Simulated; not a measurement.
# YCl3 bilayer (AB) in a perpendicular field, part 3 of 4

Wanted: the out-of-plane response of the YCl3 bilayer (AB). A positive field points along +c.

Plane-wave DFT, r2SCAN-D4, built-in PAW.

So far. Step 5 (Atoms held, field -0.1 V/Å): The dipole is -0.168 e·Å, and the gap 5.305 eV. Step 6 (Single point, field 0.2 V/Å): The dipole is 0.336 e·Å, and the gap 5.078 eV.

### Step 7. Atoms held, field -0.2 V/Å

input.yaml reads:

```yaml
crystal:
  lattice:
    - [6.8736903431, 0.0, 0.0]
    - [-3.4368451715, 5.9527904548, 0.0]
    - [0.0, 0.0, 26.9947934641]
  atoms:
    - { symbol: Cl, position: [0.6348824449, 4.31791e-05, 0.333397624] }
    - { symbol: Cl, position: [-4.31791e-05, 0.6348392658, 0.333397624] }
    - { symbol: Cl, position: [0.3651607342, 0.3651175551, 0.333397624] }
    - { symbol: "Y", position: [0.3333333333, 0.6666666667, 0.388250805] }
    - { symbol: "Y", position: [0.6666666667, 0.3333333333, 0.3883434029] }
    - { symbol: Cl, position: [0.3626571801, 5.15324e-05, 0.4428625161] }
    - { symbol: Cl, position: [-5.15324e-05, 0.3626056477, 0.4428625161] }
    - { symbol: Cl, position: [0.6373943523, 0.6373428199, 0.4428625161] }
    - { symbol: Cl, position: [0.3040094866, 0.3332818009, 0.5571374839] }
    - { symbol: Cl, position: [0.6667181991, 0.9707276857, 0.5571374839] }
    - { symbol: Cl, position: [0.0292723143, 0.6959905134, 0.5571374839] }
    - { symbol: "Y", position: [0.0, 0.0, 0.6116565971] }
    - { symbol: "Y", position: [0.3333333333, 0.6666666667, 0.611749195] }
    - { symbol: Cl, position: [0.0317842217, 0.3332901542, 0.666602376] }
    - { symbol: Cl, position: [0.6667098458, 0.6984940675, 0.666602376] }
    - { symbol: Cl, position: [0.3015059325, 0.9682157783, 0.666602376] }
kpoints:
  mp_grid: { grid: [6, 6, 1] }
  band_path:
    path: [[0, 0, 0], [0.5, 0, 0], [0.33333333, 0.33333333, 0], [0, 0, 0]]
    npoints: 16
hamiltonian:
  xc: r2scan
  dispersion: d4
scf:
  occupations: { method: fermi_dirac, width: 0.05 }
  convergence: { dr2_threshold: 1.0e-10 }
efield:
  axis: 3
  dipole_correction: true
  ramp_position: 0.9526
  ramp_width: 0.0948
  amplitude: -0.2
output:
  write_potential: true
  write_density: true
  volumetric_format: npy
```

Launch:

```sh
> dft run input.yaml --threads 4 --pin off --max-ram 12288MiB --backend cpu --events-out ev --progress --plain --runs-dir out
```

Numbers of over 12 decimals in the logs are rounded to 6 here.

The program printed:

```text
[...]
Crystal: 16 atoms, lattice volume = 1104.563 Å³
Basis set: ecut = 500 eV, 28155 PW (Γ), exchange–correlation on 216×216×800 points (64 copies of the dense FFT grid, shifted against one another)
Bands: 80, of which v1, the nominal top of the filled ones, is band 64 counted from 1 (63 counted from 0)
Symmetry: 3 space group operations
k-points: 8 of 36 (time reversal used)
[...]
k-point 0: bands = [... 60 lower, -4.4927, -4.4927, -4.4069, -4.4069, 1.2140, 1.2917, 1.2917, 1.3509, ... 12 higher]
  k-point 1: bands = [... 60 lower, -4.5517, -4.5021, -4.4265, -4.3852, 1.0558, 1.0954, 1.2529, 1.4745, ... 12 higher]
  k-point 2: bands = [... 60 lower, -4.5632, -4.5010, -4.4031, -4.3661, 0.8188, 0.9543, 1.1947, 1.2903, ... 12 higher]
  k-point 7: bands = [... 60 lower, -4.6581, -4.4902, -4.4221, -4.4205, 0.7371, 0.7431, 1.0889, 1.2106, ... 12 higher]
[key lines of the parts left out:]
SCF converged after 11 iterations
Free energy (F): -28484.029349 eV
Fermi energy:    -1.797320 eV
Dipole field:    D = -0.054968 V/Å  (p = -0.335535 e·Å, saw-weighted, corrected)
```

Wall time 4.8 min (4 threads of Arm Neoverse N1, shared host); peak memory 6 GiB; 19 min of CPU time.

The dipole is -0.336 e·Å, and the gap 5.078 eV.

### Step 8. Single point, field 0.35 V/Å

Edit input.yaml of step 7 so:

```diff
@@ -36,6 +36,8 @@
   dipole_correction: true
-  ramp_position: 0.9526
-  ramp_width: 0.0948
-  amplitude: -0.2
+  ramp_position: 0.9309
+  ramp_width: 0.1382
+  amplitude: 0.35
 output:
+  dos: { projected: true, e_range: [-6, 5] }
+  bader: true
   write_potential: true
@@ -43 +45,2 @@
   volumetric_format: npy
+  elf: true
```

The program printed:

```text
[...]
Crystal: 16 atoms, lattice volume = 1104.563 Å³
Basis set: ecut = 500 eV, 28155 PW (Γ), exchange–correlation on 216×216×800 points (64 copies of the dense FFT grid, shifted against one another)
Bands: 80, of which v1, the nominal top of the filled ones, is band 64 counted from 1 (63 counted from 0)
Symmetry: 3 space group operations
k-points: 8 of 36 (time reversal used)
[...]
1     Cl     -0.7385     0.0000
     2     Cl     -0.7384     0.0000
     3      Y      2.1835     0.0001
     4      Y      2.1835     0.0001
     5     Cl     -0.7196     0.0000
     6     Cl     -0.7196     0.0000
     7     Cl     -0.7196     0.0000
[...]
12      Y      2.1834     0.0001
    13     Cl     -0.7168     0.0000
    14     Cl     -0.7168     0.0000
    15     Cl     -0.7168     0.0000
  estimated error of the sums over rays = 4.0e-4 e
[key lines of the parts left out:]
SCF converged after 11 iterations
Free energy (F): -28484.098561 eV
Fermi energy:    -1.790894 eV
Dipole field:    D = 0.096215 V/Å  (p = 0.587319 e·Å, saw-weighted, corrected)
```

It took 5.6 min on 4 threads; peak memory 6.3 GiB; 22 min of CPU time.

The dipole is 0.587 e·Å, and the gap 4.704 eV.

### Step 9. Response, atoms held

This step: plane-wave DFT, r2SCAN-D4, built-in PAW; response to a field along the normal, atoms held.

The dipoles give the slope, and the difference of two potentials shows where the field is screened.

This step gave:

* equivalent conductor thickness p/(ε₀AE): 7.419 Å
* distance between the outer atoms: 8.995 Å

The dipole of the cell by applied field:

```
applied field (V/Å)  dipole of the cell (e·Å)
             -0.200                    -0.336
             -0.100                    -0.168
              0.000                         0
              0.100                     0.168
              0.200                     0.336
              0.350                     0.587
```

Local field over the applied field, running mean. From the potentials at -0.1 and 0.1 V/Å; running mean over 2.5 Å. The local field over applied field by z:

```
z (Å)  local field over applied field
  4.5                           1.000
  5.0                           0.999
  5.5                           0.997
  6.0                           0.989
  6.5                           0.962
  7.0                           0.891
  7.5                           0.765
  8.0                           0.612
  8.5                           0.462
  9.0                           0.350
  9.5                           0.292
 10.0                           0.277
 10.5                           0.276
 11.0                           0.280
 11.5                           0.298
 12.0                           0.357
 12.5                           0.451
 13.0                           0.537
 13.5                           0.570
 14.0                           0.537
 14.5                           0.450
 15.0                           0.356
 15.5                           0.298
 16.0                           0.280
 16.5                           0.276
 17.0                           0.277
 17.5                           0.292
 18.0                           0.351
 18.5                           0.464
 19.0                           0.613
 19.5                           0.767
 20.0                           0.892
 20.5                           0.962
 21.0                           0.989
 21.5                           0.997
 22.0                           0.999
 22.5                           1.000
```

The induced electron density oscillates, so the rows of the table below give means over windows of 2.83 Å about each position, cut where the curve ends. Its maxima inside the range that stand out by 2 % of the span (Å: e/Å³ per V/Å): 8.2: 0.00346, 11.1: 0.00129, 14.3: 0.00321, 17.1: 0.00135. Its minima: 9.9: -0.00135, 12.7: -0.00321, 15.9: -0.00129, 18.8: -0.00346.

Electrons, planar mean, per unit field. Induced electron density against z; means over each step:

```
z (Å)  induced electron density (e/Å³ per V/Å)
 5.46                                   5.5e-5
 8.29                                  0.00143
11.12                                  -3.3e-4
13.95                                   4.0e-4
16.78                                  -1.0e-4
19.61                                 -0.00145
22.44                                  -6.7e-6
```

The smaller of the gaps on the path and on the k-mesh, counted as 0 under 0.03 eV; in a wide-gap layer a fall can come from a state in the tilted vacuum. Gap against applied field:

```
applied field (V/Å)  gap (eV)
             -0.200      5.08
             -0.100      5.31
              0.000      5.47
              0.100      5.31
              0.200      5.08
              0.350      4.70
```

By hand: between -0.1 and 0.1 V/Å the dipole changes by 0.3355 e·Å, a slope of 1.678 e·Å²/V. A perfect conductor of thickness t has p = ε₀AEt, so t = 180.95 × 1.678 / 40.918 = 7.42 Å (e/ε₀ = 180.95 V·Å, A in Å²).

The induced dipole is that of a conductor 7.42 Å thick.

### Step 10. Field on, atoms free, field 0.1 V/Å

This step: plane-wave DFT, r2SCAN-D4, built-in PAW.

Now the atoms may follow the field. A weak field makes forces of meV/Å to tens of meV/Å, so the force tolerance is set well below the usual one.

Edit input.yaml of step 8 so:

```diff
@@ -24,5 +24,2 @@
   mp_grid: { grid: [6, 6, 1] }
-  band_path:
-    path: [[0, 0, 0], [0.5, 0, 0], [0.33333333, 0.33333333, 0], [0, 0, 0]]
-    npoints: 16
 hamiltonian:
@@ -36,8 +33,9 @@
   dipole_correction: true
-  ramp_position: 0.9309
-  ramp_width: 0.1382
-  amplitude: 0.35
+  ramp_position: 0.9526
+  ramp_width: 0.0948
+  amplitude: 0.1
+relax:
+  f_tol: 0.001
+  max_steps: 60
 output:
-  dos: { projected: true, e_range: [-6, 5] }
-  bader: true
   write_potential: true
@@ -45,2 +43 @@
   volumetric_format: npy
-  elf: true
```

The program printed:

```text
[...]
Crystal: 16 atoms, lattice volume = 1104.563 Å³
Basis set: ecut = 500 eV, 28155 PW (Γ), exchange–correlation on 216×216×800 points (64 copies of the dense FFT grid, shifted against one another)
Bands: 80, of which v1, the nominal top of the filled ones, is band 64 counted from 1 (63 counted from 0)
Symmetry: 3 space group operations
k-points: 8 of 36 (time reversal used)
[...]
SCF iter   1: F=—  HF=-28483.895151 eV  |F-HF|=—  |Δ(HF+E_count)|=         —  Δρ=3.12e-3  dr2=1.43e-1  dr2_τ=9.09e-2  ethr=1.77e-3  p=-0.000 e·Å  D=-8.99e-12 V/Å  ΔV_dip=0.00 eV  dr2_dipole=2.36e-2  V_vac-E_F(+/−)=6.98/4.60 eV  ⟨swp⟩=7.1  Hψ=2810  notcnv=0
[...]
SCF iter  11: F=-28484.004184 eV  HF=-28484.004184 eV  |F-HF|=1.82e-11  |Δ(HF+E_count)|=  4.29e-10  Δρ=1.85e-8  dr2=6.39e-12  dr2_τ=2.42e-13  ethr=1.00e-12  p=0.168 e·Å  D=2.75e-2 V/Å  ΔV_dip=-0.74 eV  dr2_dipole=4.76e-14  V_vac-E_F(+/−)=6.72/5.09 eV  ⟨swp⟩=6.0  Hψ=2986  notcnv=0
SCF 1 converged in 11 iterations: F = -28484.004184 eV  dr2 = 6.39e-12
[...]
relax step   1: F+E_penalty+E_count = -28484.00418430 eV  Δ(F+E_penalty+E_count) = +0.000e0 eV  max|allowed force component| = 9.841e-2 eV/Å  Δτ_max = 0.0000 Å  (11 SCF iters, accepted)
[...]
SCF iter   8: F=-28484.004600 eV  HF=-28484.004600 eV  |F-HF|=1.96e-10  |Δ(HF+E_count)|=  4.84e-10  Δρ=6.76e-8  dr2=6.14e-11  dr2_τ=6.46e-12  ethr=1.00e-12  p=0.218 e·Å  D=3.57e-2 V/Å  ΔV_dip=-0.96 eV  dr2_dipole=3.61e-13  V_vac-E_F(+/−)=6.61/5.20 eV  ⟨swp⟩=5.0  Hψ=3453  notcnv=0
SCF 2 converged in 8 iterations: F = -28484.004600 eV  dr2 = 6.14e-11
relax step   2: F+E_penalty+E_count = -28484.00460033 eV  Δ(F+E_penalty+E_count) = -4.160e-4 eV  max|allowed force component| = 8.978e-2 eV/Å  Δτ_max = 0.0116 Å  (8 SCF iters, accepted)
SCF iter   1: F=—  HF=-28484.004661 eV  |F-HF|=—  |Δ(HF+E_count)|=         —  Δρ=1.25e-4  dr2=8.94e-4  dr2_τ=3.63e-3  ethr=3.80e-6  p=0.218 e·Å  D=3.57e-2 V/Å  ΔV_dip=-0.96 eV  dr2_dipole=4.29e-4  V_vac-E_F(+/−)=6.61/5.20 eV  ⟨swp⟩=2.6  Hψ=1152  notcnv=0  defer=71
[...]
SCF iter   8: F=-28484.005618 eV  HF=-28484.005618 eV  |F-HF|=2.55e-11  |Δ(HF+E_count)|=  4.29e-10  Δρ=2.83e-8  dr2=1.17e-11  dr2_τ=1.51e-12  ethr=1.00e-12  p=0.196 e·Å  D=3.21e-2 V/Å  ΔV_dip=-0.87 eV  dr2_dipole=2.66e-13  V_vac-E_F(+/−)=6.66/5.15 eV  ⟨swp⟩=6.0  Hψ=3030  notcnv=0
SCF 3 converged in 8 iterations: F = -28484.005618 eV  dr2 = 1.17e-11
[...]
relax step   3: F+E_penalty+E_count = -28484.00561820 eV  Δ(F+E_penalty+E_count) = -1.018e-3 eV  max|allowed force component| = 2.390e-3 eV/Å  Δτ_max = 0.0043 Å  (8 SCF iters, accepted)
[...]
relax step   4: F+E_penalty+E_count = -28484.00563296 eV  Δ(F+E_penalty+E_count) = -1.477e-5 eV  max|allowed force component| = 8.584e-4 eV/Å  Δτ_max = 0.0012 Å  (7 SCF iters, accepted)
SCF iter   1: F=—  HF=-28484.006152 eV  |F-HF|=—  |Δ(HF+E_count)|=         —  Δρ=2.71e-5  dr2=7.77e-6  dr2_τ=1.93e-4  ethr=5.25e-8  p=0.196 e·Å  D=3.21e-2 V/Å  ΔV_dip=-0.87 eV  dr2_dipole=2.84e-7  V_vac-E_F(+/−)=6.66/5.15 eV  ⟨swp⟩=2.0  Hψ=1256  notcnv=0  defer=71
[...]
SCF iter   7: F=-28484.005638 eV  HF=-28484.005638 eV  |F-HF|=1.35e-10  |Δ(HF+E_count)|=  5.13e-10  Δρ=6.24e-8  dr2=4.61e-11  dr2_τ=1.59e-12  ethr=1.00e-12  p=0.197 e·Å  D=3.22e-2 V/Å  ΔV_dip=-0.87 eV  dr2_dipole=3.29e-12  V_vac-E_F(+/−)=6.65/5.15 eV  ⟨swp⟩=6.0  Hψ=3411  notcnv=0
SCF 5 converged in 7 iterations: F = -28484.005638 eV  dr2 = 4.61e-11
relax step   5: F+E_penalty+E_count = -28484.00563798 eV  Δ(F+E_penalty+E_count) = -5.018e-6 eV  max|allowed force component| = 3.574e-4 eV/Å  Δτ_max = 0.0012 Å  (7 SCF iters, accepted)
[...]
the band table was solved once a step of the walk had ended and its energy, with any forces and stress, was formed, with the checks that follow a solve (3569 applications of the Hamiltonian). They found nothing against the state; the energy, forces and stress were not computed again (output.eigenvalues in the input reference)
[...]
SCF iter   2: F=-28484.005638 eV  HF=-28484.005638 eV  |F-HF|=5.09e-11  |Δ(HF+E_count)|=  1.27e-10  Δρ=2.96e-8  dr2=4.86e-12  dr2_τ=8.45e-13  ethr=1.00e-12  p=0.197 e·Å  D=3.22e-2 V/Å  ΔV_dip=-0.87 eV  dr2_dipole=6.97e-16  V_vac-E_F(+/−)=6.65/5.15 eV  ⟨swp⟩=6.0  Hψ=2880  notcnv=0
SCF 6 converged in 2 iterations: F = -28484.005638 eV  dr2 = 4.86e-12
[...]
SCF converged after 2 iterations
Free energy (F): -28484.005638 eV
[...]
Internal energy: -28484.005638 eV  (E = F + TS)
E sigma→0 (E₀):  -28484.005638 eV
Fermi energy:    -1.796306 eV
Dipole field:    D = 0.032242 V/Å  (p = 0.196814 e·Å, saw-weighted, corrected)
Work function:   not extracted (applied field tilts the vacuum); planar V_es + V_field profile in the machine report
[...]
--- Forces (eV/Å), atoms counted from 1 ---
  atom   1  Cl    -0.00000637     0.00009575    -0.00000751
  atom   2  Cl    -0.00007974    -0.00005339    -0.00000751
  atom   3  Cl     0.00008610    -0.00004236    -0.00000751
  atom   4  Y     -0.00000000    -0.00000000     0.00029277
  atom   5  Y     -0.00000000     0.00000000    -0.00024994
  atom   6  Cl     0.00002096    -0.00010862     0.00004033
  atom   7  Cl     0.00008359     0.00007246     0.00004033
  atom   8  Cl    -0.00010454     0.00003616     0.00004033
  atom   9  Cl    -0.00001124    -0.00007502    -0.00007918
  atom  10  Cl     0.00007059     0.00002777    -0.00007918
  atom  11  Cl    -0.00005934     0.00004725    -0.00007918
  atom  12  Y     -0.00000000    -0.00000000    -0.00020086
  atom  13  Y      0.00000000     0.00000000     0.00035969
  atom  14  Cl     0.00002941     0.00009832    -0.00002253
  atom  15  Cl    -0.00009985    -0.00002369    -0.00002253
  atom  16  Cl     0.00007044    -0.00007463    -0.00002253
  max |Σ_I F_I| component: 4.98e-6 eV/Å
--- Band table (eV; the first three rows and the last of 8) ---
  k-point 0: bands = [... 60 lower, -4.6051, -4.5917, -4.5840, -4.5840, 1.3635, 1.4410, 1.4410, 1.4917, ... 12 higher]
  k-point 1: bands = [... 60 lower, -4.6496, -4.6201, -4.6036, -4.5171, 1.2052, 1.2446, 1.3769, 1.4019, ... 12 higher]
  k-point 2: bands = [... 60 lower, -4.6540, -4.6413, -4.5692, -4.5073, 0.9677, 1.1000, 1.1456, 1.2778, ... 12 higher]
  k-point 7: bands = [... 60 lower, -4.7452, -4.6212, -4.5761, -4.5723, 0.8831, 0.8935, 1.0644, 1.0666, ... 12 higher]
--- Relaxed structure (5 steps of the walk, 5 accepted, 0 SCFs on fresh bases) ---
  F+E_penalty+E_count = -28484.00563798 eV   max|allowed force component| = 3.574e-4 eV/Å
  atoms:
    - { symbol: Cl, position: [0.633772, -3.1165549974026478e-6, 0.333281] }
    - { symbol: Cl, position: [3.116554997351084e-6, 0.633776, 0.333281] }
    - { symbol: Cl, position: [0.366224, 0.366228, 0.333281] }
    - { symbol: Y, position: [0.333333, 0.666667, 0.388511] }
    - { symbol: Y, position: [0.666667, 0.333333, 0.388571] }
    - { symbol: Cl, position: [0.361707, 0.000109501, 0.442759] }
    - { symbol: Cl, position: [-0.000109501, 0.361597, 0.442759] }
    - { symbol: Cl, position: [0.638403, 0.638293, 0.442759] }
    - { symbol: Cl, position: [0.303037, 0.333352, 0.557070] }
    - { symbol: Cl, position: [0.666648, 0.969685, 0.557070] }
    - { symbol: Cl, position: [0.030315, 0.696963, 0.557070] }
    - { symbol: Y, position: [-3.917401073310408e-17, 2.915004051202832e-17, 0.611924] }
    - { symbol: Y, position: [0.333333, 0.666667, 0.612056] }
    - { symbol: Cl, position: [0.030696, 0.333233, 0.666536] }
    - { symbol: Cl, position: [0.666767, 0.697464, 0.666536] }
    - { symbol: Cl, position: [0.302536, 0.969304, 0.666536] }
```

Run time: 6.3 min. Hardware: 4 threads; peak memory 4.4 GiB; 24 min of CPU time.

The steps of the relaxation:

```
step  energy less that of the first step (eV)  largest force component (eV/Å)
   1                                   0.0000                          0.0984
   2                                  -0.0004                          0.0898
   3                                  -0.0014                          0.0024
   4                                  -0.0014                          0.0009
   5                                  -0.0015                          0.0004
```

Forces are held to the 3 operations that the run works with; a distortion that breaks them can't arise in this run.

The relaxed structure:

```xyz
16
Lattice="6.8737 0.0000 0.0000 -3.4368 5.9528 0.0000 0.0000 0.0000 26.9948" Properties=species:S:1:pos:R:3
Cl    4.3564    0.0000    8.9968
Cl   -2.1782    3.7727    8.9968
Cl    1.2586    2.1801    8.9968
Y     0.0000    3.9685   10.4878
Y     3.4368    1.9843   10.4894
Cl    2.4859    0.0007   11.9522
Cl   -1.2435    2.1525   11.9522
Cl    2.1945    3.7996   11.9522
Cl    0.9373    1.9844   15.0380
Cl    1.2497    5.7723   15.0380
Cl   -2.1870    4.1489   15.0380
Y     0.0000    0.0000   16.5188
Y     0.0000    3.9685   16.5223
Cl   -0.9343    1.9837   17.9930
Cl    2.1861    4.1519   17.9930
Cl   -1.2518    5.7701   17.9930
```

This step gave:

```yaml
gap_on_the_k_mesh: 5.368 eV
dipole_along_the_normal: 0.1968 e·Å
```

The relaxation took 5 steps and lowered the energy by 0.0015 eV; the largest force on the free atoms ends at 3.6e-4 eV/Å.

The dipole is 0.197 e·Å, and the gap on the mesh 5.368 eV.

### Step 11. Relaxing in the field, field -0.1 V/Å

The opposite sign, again from the field-free geometry; the difference of the two cancels what relaxes without a field.

Edit input.yaml of step 10 so:

```diff
@@ -35,3 +35,3 @@
   ramp_width: 0.0948
-  amplitude: 0.1
+  amplitude: -0.1
 relax:
```

The program printed:

```text
[...]
Crystal: 16 atoms, lattice volume = 1104.563 Å³
Basis set: ecut = 500 eV, 28155 PW (Γ), exchange–correlation on 216×216×800 points (64 copies of the dense FFT grid, shifted against one another)
Bands: 80, of which v1, the nominal top of the filled ones, is band 64 counted from 1 (63 counted from 0)
Symmetry: 3 space group operations
k-points: 8 of 36 (time reversal used)
[...]
- { symbol: Cl, position: [0.666776, 0.971736, 0.557241] }
    - { symbol: Cl, position: [0.028264, 0.695040, 0.557241] }
    - { symbol: Y, position: [-3.917417560175504e-17, 2.913677180671599e-17, 0.611429] }
    - { symbol: Y, position: [0.333333, 0.666667, 0.611489] }
    - { symbol: Cl, position: [0.032894, 0.333336, 0.666719] }
    - { symbol: Cl, position: [0.666664, 0.699558, 0.666719] }
    - { symbol: Cl, position: [0.300442, 0.967106, 0.666719] }
[key lines of the parts left out:]
SCF converged after 2 iterations
Free energy (F): -28484.005638 eV
Fermi energy:    -1.796306 eV
Dipole field:    D = -0.032242 V/Å  (p = -0.196814 e·Å, saw-weighted, corrected)
```

Wall time 6.3 min (4 threads); peak memory 4.4 GiB.

Relaxation path:

```
step  energy less that of the first step (eV)  largest force component (eV/Å)
   1                                   0.0000                          0.0984
   2                                  -0.0004                          0.0898
   3                                  -0.0014                          0.0024
   4                                  -0.0014                          0.0009
   5                                  -0.0015                          0.0004
```

The run keeps the 3 symmetry operations that it works with, so distortions that break them were not tested.

The relaxed structure:

```cif
data_structure
_symmetry_space_group_name_H-M 'P 1'
_symmetry_Int_Tables_number 1
_cell_length_a 6.8737
_cell_length_b 6.8737
_cell_length_c 26.9948
_cell_angle_alpha 90.000
_cell_angle_beta 90.000
_cell_angle_gamma 120.000
_cell_volume 1104.56
loop_
_atom_site_label
_atom_site_type_symbol
_atom_site_fract_x
_atom_site_fract_y
_atom_site_fract_z
_atom_site_occupancy
Cl1 Cl 0.63597 0.00010 0.33346 1
Cl2 Cl 0.99990 0.63587 0.33346 1
Cl3 Cl 0.36413 0.36403 0.33346 1
Y4 Y 0.33333 0.66667 0.38794 1
Y5 Y 0.66667 0.33333 0.38808 1
Cl6 Cl 0.36363 0.99998 0.44293 1
Cl7 Cl 0.00002 0.36365 0.44293 1
Cl8 Cl 0.63635 0.63637 0.44293 1
Cl9 Cl 0.30496 0.33322 0.55724 1
Cl10 Cl 0.66678 0.97174 0.55724 1
Cl11 Cl 0.02826 0.69504 0.55724 1
Y12 Y 0.00000 0.00000 0.61143 1
Y13 Y 0.33333 0.66667 0.61149 1
Cl14 Cl 0.03289 0.33334 0.66672 1
Cl15 Cl 0.66666 0.69956 0.66672 1
Cl16 Cl 0.30044 0.96711 0.66672 1
```

Numbers from this step:

| Property | Result |
| --- | --- |
| dipole along the normal | -0.1968 e·Å |

The relaxation took 5 steps and lowered the energy by 0.0015 eV; the largest force on the free atoms ends at 3.6e-4 eV/Å.

The dipole is -0.197 e·Å, and the gap on the mesh 5.368 eV.

[end of part 3 of 4]

[Logs are printed without paths, hosts, clocks, repeated set-up lines and the standing remarks that a program may print on its own settings, such as how far it seeks lower states.]

[Hosts, paths, dates, database ids (printed as entryN), source tags and the programs' standing remarks are cut or masked in the printed files.]

[Maps of the electrostatic potential energy from the program leave out the sawtooth potential of an applied field or a dipole correction, so their vacuum need not be flat; planar profiles and work functions include it.]
